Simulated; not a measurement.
**Screened interactions in MnCl3 (honeycomb trihalide sheet)**

How strongly is the local Coulomb interaction screened in MnCl3 (honeycomb trihalide sheet)?

Method: non-magnetic PBE, then constrained RPA, plane waves, PAW.

## (1) The starting structure

The cell holds 8 atoms: 2 Mn and 6 Cl. Its edges and angles: a = 5.972 Å, b = 5.972 Å, c = 29.299 Å, α = 90.0°, β = 90.0°, γ = 120.0°. Vacuum lies along c.

The structure was relaxed with PBE. The structure was generated from a model, not taken from a measurement. The runs that relaxed it are not among those shown. The program's search for lower electronic states was switched off, so nothing shows that the state found is the lowest. The default PAW set here is soft_2. Its files were made with PBE. The Coulomb interaction is cut off across the vacuum.

## (2) PBE bands and orbital weights

This step: DFT, PBE, plane waves, PAW.

Input file input.yaml:

```yaml
crystal:
  lattice:
    - [-2.43787909, 4.87575818, -2.43787909]
    - [-2.43787909, -2.43787909, 4.87575818]
    - [16.91590101, 16.91590101, 16.91590101]
  atoms:
    - { symbol: Mn, position: [0.3333333333, 0.6666666667, 0.3199677807] }
    - { symbol: Mn, position: [0.6666666667, 0.3333333333, 0.3199677807] }
    - { symbol: Cl, position: [0.3734350916, 0.0, 0.364016072] }
    - { symbol: Cl, position: [0.0, 0.3734350916, 0.364016072] }
    - { symbol: Cl, position: [0.6265649084, 0.6265649084, 0.364016072] }
    - { symbol: Cl, position: [0.6265649084, 0.0, 0.2759194894] }
    - { symbol: Cl, position: [0.0, 0.6265649084, 0.2759194894] }
    - { symbol: Cl, position: [0.3734350916, 0.3734350916, 0.2759194894] }
  periodic: [true, true, false]
kpoints:
  mp_grid: { grid: [6, 6, 1] }
  band_path:
    path:
      - [0.0, 0.0, 0.0]
      - [0.5, 0.0, 0.0]
      - [0.33333333, 0.33333333, 0.0]
      - [0.0, 0.0, 0.0]
    npoints: 10
hamiltonian:
  xc: pbe
scf:
  occupations: { method: gaussian, width: 0.08 }
  n_extra_bands: 24
  max_iter: 150
  lower_state_search: "off"
output:
  eigenvalues: true
  forces: true
  stress: true
  fatbands: true
  write_density: true
  write_potential: true
  elf: true
  volumetric_format: npy
```

Run with:

```bash
$ dft run input.yaml --threads 8 --pin off --max-ram 14745MiB --backend cpu --events-out ev --progress --plain --runs-dir out
```

Numbers of over 12 decimals in the logs are rounded to 6 here.

Output:

```text
scf.n_extra_bands = 24 over 36 filled bands (N_el = 72.0): the run solves 60 bands
Engine: dft, aarch64-unknown-linux-gnu
Pseudopotentials: kind: paw
Pseudopotential: Mn, paw, valence charge 15, recommended cutoff 420 eV (normal), Mn.paw
Pseudopotential: Cl, paw, valence charge 7, recommended cutoff 420 eV (normal), Cl.paw
Functional definition: PBE
  parameter kappa = 0.804
  parameter beta = 0.066725
  exchange = pbe_x(kappa = kappa, mu = beta*pi^2/3)
  correlation = pbe_c(beta = beta)
Crystal: 8 atoms, lattice volume = 904.820 Å³
Basis set: ecut = 420 eV, 17521 PW (Γ), exchange–correlation on 80×80×400 points (8 copies of the dense FFT grid, shifted against one another)
Bands: 60, of which v1, the nominal top of the filled ones, is band 36 counted from 1 (35 counted from 0)
Symmetry: 12 space group operations
Space group: P-31m (ITA 162), of the structure as read, at distance tolerance 9.7e-5 Å
k-points: 7 of 36
Non-local potential: Mn, projectors of the file, l = 0: 3, l = 1: 2, l = 2: 3, l = 3: 1
Non-local potential: Cl, projectors of the file, l = 0: 2, l = 1: 2, l = 2: 2
PAW form: soft (Blöchl's): semilocal exchange-correlation on the pseudo side does not see the compensation charge
PAW one-centre angular grid: Mn, 590 points (default); XC on 64 Gauss nodes
PAW one-centre angular grid: Cl, 110 points (default); XC on 64 Gauss nodes
Initial density: superposition of atomic densities (neutral atoms: chi_scale 0, normalization atom), corrected by the library's trained network
Initial wavefunctions: pseudopotential atomic-orbital guess
Functional: x = pbe(κ = 0.804, μ = 0.219515), c = pbe(β = 0.066725)
SCF iter   1: F=—  HF=-14279.894012 eV  |F-HF|=—  |Δ(HF+E_count)|=         —  Δρ=6.57e-3  dr2=2.26e-1  ethr=1.77e-3  ⟨swp⟩=11.3  Hψ=2767  notcnv=0  defer=69
preconditioner: auto → LDOS  [metal: Δε(μ)=0.016 eV  Ē_g=11.961 eV  σ=0.080 eV  W_gap=0.11  n_scr=94 (ndim 8)  ℏωp=9.2 eV  f_vac=0.786  D(μ)=24.72/eV (n_scr^D=164)  β→1.0]
SCF iter   2: F=—  HF=-14279.954577 eV  |F-HF|=—  |Δ(HF+E_count)|=   6.06e-2  Δρ=1.40e-2  dr2=4.94e-1  ethr=3.14e-4  ⟨swp⟩=3.0  Hψ=776  notcnv=0  defer=126  recentre
SCF iter   3: F=—  HF=-14279.882194 eV  |F-HF|=—  |Δ(HF+E_count)|=   7.24e-2  Δρ=4.13e-3  dr2=1.23e-1  ethr=3.14e-4  ⟨swp⟩=2.0  Hψ=328  notcnv=0  defer=126
SCF iter   4: F=—  HF=-14279.871390 eV  |F-HF|=—  |Δ(HF+E_count)|=   1.08e-2  Δρ=2.08e-3  dr2=5.03e-2  ethr=1.71e-4  ⟨swp⟩=1.0  Hψ=321  notcnv=0  defer=126
SCF iter   5: F=—  HF=-14279.871699 eV  |F-HF|=—  |Δ(HF+E_count)|=   3.09e-4  Δρ=1.45e-3  dr2=1.25e-2  ethr=6.98e-5  ⟨swp⟩=1.9  Hψ=334  notcnv=0  defer=126
SCF iter   6: F=—  HF=-14279.872894 eV  |F-HF|=—  |Δ(HF+E_count)|=   1.20e-3  Δρ=1.94e-4  dr2=2.64e-4  ethr=1.73e-5  ⟨swp⟩=2.0  Hψ=559  notcnv=0  defer=126
SCF iter   7: F=—  HF=-14279.873052 eV  |F-HF|=—  |Δ(HF+E_count)|=   1.57e-4  Δρ=1.06e-4  dr2=3.31e-5  ethr=3.66e-7  ⟨swp⟩=3.6  Hψ=720  notcnv=0  defer=126
SCF iter   8: F=—  HF=-14279.872974 eV  |F-HF|=—  |Δ(HF+E_count)|=   7.80e-5  Δρ=5.64e-5  dr2=1.17e-5  ethr=4.59e-8  ⟨swp⟩=2.7  Hψ=527  notcnv=0  defer=126
SCF iter   9: F=—  HF=-14279.872973 eV  |F-HF|=—  |Δ(HF+E_count)|=   6.26e-7  Δρ=1.73e-5  dr2=8.31e-7  ethr=1.63e-8  ⟨swp⟩=2.7  Hψ=441  notcnv=0  defer=126
SCF iter  10: F=-14279.872973 eV  HF=-14279.872973 eV  |F-HF|=5.64e-8  |Δ(HF+E_count)|=   2.69e-8  Δρ=1.06e-6  dr2=1.01e-8  ethr=1.39e-10  ⟨swp⟩=34.0  Hψ=5902  notcnv=0
SCF 1 converged in 10 iterations: F = -14279.872973 eV  dr2 = 1.01e-8
  greatest PAW one-centre occupation: 1.000 electrons in one spin orbital (limit 2), on the Mn atom at site 1 (counted from 0), in its partial waves of l = 0
NSCF: frozen V_eff on 31 k-points
SCF converged after 10 iterations
Free energy (F): -14279.872973 eV
Harris-Foulkes:  -14279.872973 eV  (|F-HF|=5.64e-8)
Internal energy: -14279.780829 eV  (E = F + TS)
E sigma→0 (E₀):  -14279.826901 eV
Entropy (-TS):   -0.092144 eV (-11.518 meV/atom)
Fermi energy:    -5.799872 eV
--- Per-component energies (eV) ---
  E_band       = -1641.432152
  E_kinetic    = 1575.064724
  E_local      = -99360.213650  (includes V_loc(G=0)·N_el)
  E_nonlocal   = 653.623492
  E_hartree    = 48541.875835
  E_xc         = -867.263876
  E_vxc        = -1019.580477  (∫ρ·V_xc dr)
  E_paw        = -6552.877987  (= ΣΔE_a)
  E_vpaw       = -574.078708  (= ΣTr[D̂ρ^β])
  E_aug_tail   = 0.000518  (compensation charges beyond the density's cutoff)
  E_ewald      = 41730.010115
  E_smearing   = -0.092144  (= −TS)
  E_closure    = -0.000000  (closes the sum)
  Σ components = -14279.872973   (vs F -14279.872973, Δ=0.00e0)
--- Forces (eV/Å), atoms counted from 1 ---
  atom   1  Mn     0.00000000    -0.00000000     0.00000000
  atom   2  Mn    -0.00000000     0.00000000     0.00000000
  atom   3  Cl     0.00542496    -0.01474358     0.00542496
  atom   4  Cl     0.00542496     0.00542496    -0.01474358
  atom   5  Cl    -0.01474358     0.00542496     0.00542496
  atom   6  Cl    -0.00542496     0.01474358    -0.00542496
  atom   7  Cl    -0.00542496    -0.00542496     0.01474358
  atom   8  Cl     0.01474358    -0.00542496    -0.00542496
  max |Σ_I F_I| component: 2.43e-17 eV/Å
--- 2D stress c σ (N/m, compression-positive) ---
        0.009039      -0.004520      -0.004520
       -0.004520       0.009039      -0.004520
       -0.004520      -0.004520       0.009039
  P = ½ c Tr σ = 0.0136 N/m
--- Band table (eV; the first three rows and the last of 7) ---
  k-point 0: bands = [... 32 lower, -6.2153, -6.0597, -6.0597, -5.8944, -5.8521, -5.8521, -4.3378, -4.3378, ... 20 higher]
  k-point 1: bands = [... 32 lower, -6.1993, -6.0936, -6.0793, -5.8606, -5.8079, -5.7811, -4.3336, -4.3316, ... 20 higher]
  k-point 2: bands = [... 32 lower, -6.2865, -6.1409, -6.0647, -5.7998, -5.7729, -5.6663, -4.3673, -4.3216, ... 20 higher]
  k-point 6: bands = [... 32 lower, -6.3399, -5.9983, -5.9983, -5.7901, -5.7901, -5.7280, -4.3832, -4.3121, ... 20 higher]
  ° read free of the cell's end (the report's vacuum.weakly_bound_levels)
```

Wall time 22 s (8 threads of Arm Neoverse V2, shared host); peak memory 2.5 GiB.

In the SCF lines HF is the Harris–Foulkes energy and dr2 the Hartree energy of the density residual, in eV; the loop may stop once dr2 is under the threshold and the program's other checks hold. Hψ counts applications of the Hamiltonian.

The electronic bands at the labelled points (eV, zero at the Fermi level):

```
  point  band 32  band 33  band 34  band 35  band 36  band 37  band 38  band 39
      Γ    -2.17    -0.42    -0.26    -0.26    -0.09    -0.05    -0.05     1.46
halfway    -2.25    -0.43    -0.31    -0.29    -0.03     0.01     0.08     1.46
      M    -2.16    -0.54    -0.38    -0.25     0.03     0.03     0.18     1.38
halfway    -2.36    -0.53    -0.30    -0.22     0.01     0.03     0.13     1.40
      K    -2.39    -0.54    -0.20    -0.20     0.01     0.01     0.07     1.42
halfway    -2.29    -0.44    -0.34    -0.25    -0.02     0.06     0.06     1.46
      Γ    -2.17    -0.42    -0.26    -0.26    -0.09    -0.05    -0.05     1.46
```

Of the projections kept (Mn 3d, Cl 3p), the largest for each band there; the rest of the weight can lie on other orbitals:

```
point     band 32     band 33     band 34     band 35     band 36     band 37     band 38     band 39
    Γ  Cl 3p 0.94  Mn 3d 0.96  Mn 3d 0.85  Mn 3d 0.85  Mn 3d 0.81  Mn 3d 0.80  Mn 3d 0.80  Mn 3d 0.65
    M  Cl 3p 0.93  Mn 3d 0.92  Mn 3d 0.88  Mn 3d 0.84  Mn 3d 0.83  Mn 3d 0.81  Mn 3d 0.73  Mn 3d 0.66
    K  Cl 3p 0.95  Mn 3d 0.98  Mn 3d 0.77  Mn 3d 0.77  Mn 3d 0.83  Mn 3d 0.83  Mn 3d 0.77  Mn 3d 0.66
    Γ  Cl 3p 0.94  Mn 3d 0.96  Mn 3d 0.85  Mn 3d 0.85  Mn 3d 0.81  Mn 3d 0.80  Mn 3d 0.80  Mn 3d 0.65
```

Valence density in the ca plane at fractional y = 0.000, with atoms of Cl within 0.2 Å of it. It is the smooth field of the valence electrons, not physical close to the nuclei.

Ten steps, logarithmic in the rise over the least value, from '0' (0.0 e/Å³) to '9' (1.7 e/Å³), each cell a mean:
```
00000000000000000001111000111100000000000000
00000000000000000112332111111100000000000000
00000000000000000235665321111110000000000000
00000000000000001357887532111110000000000000
00000000000000002479999743222110000000000000
00000000000000012589889853333211000000000000
00000000000000012589999754555532100000000000
00000000000000002468998656788753100000000000
00000000000000001246776557999975200000000000
00000000000000000123444458988985210000000000
00000000000000000012222357999985200000000000
00000000000000000011122246899864200000000000
00000000000000000011111134677642100000000000
00000000000000000011111112344321000000000000
00000000000000000001111001122110000000000000
00000000000000000000110000011000000000000000
```
Columns run along c (16.0 Å, from fractional 0.02 to 0.57 of the cell), rows up along a (6.0 Å). Atoms in or near the plane, at fractional coordinates: Cl at (0.36, 0.37), Cl at (0.28, 0.63).

ELF in the ca plane at fractional y = 0.000, with atoms of Cl within 0.2 Å of it. It is the smooth field of the valence electrons, not physical close to the nuclei.

Ten even steps from '0' (0.00) to '9' (0.90), each cell a mean:
```
00000000000000000000000000000000000000000000
00000000000000000023432000000000000000000000
00000000000000001468887300000000000000000000
00000000000000013689999620000000000000000000
00000000000000025899889830000000000000000000
00000000000000136899548840011100000000000000
00000000000000136899768721356653100000000000
00000000000000025899998513789987410000000000
00000000000000002578875226888998520000000000
00000000000000000123321038845998631000000000
00000000000000000000000048977998520000000000
00000000000000000000000037999997410000000000
00000000000000000000000015899975200000000000
00000000000000000000000002466542000000000000
00000000000000000000000000011000000000000000
00000000000000000000000000000000000000000000
```
Columns run along c (16.0 Å, from fractional 0.02 to 0.57 of the cell), rows up along a (6.0 Å). Atoms in or near the plane, at fractional coordinates: Cl at (0.36, 0.37), Cl at (0.28, 0.63).

[end of part 1 of 2]

[Paths, hosts, dates, memory and timing lines, banners, echoed tables and standing remarks are left out of the program output.]

[Logs are printed without paths, hosts, clocks, repeated set-up lines and the standing remarks that a program may print on its own settings, such as how far it seeks lower states.]

[Runs of the session that timed out or met a known fault of the program may be left out.]

[Hosts, paths, dates, database ids (printed as entryN), source tags and the programs' standing remarks are cut or masked in the printed files.]
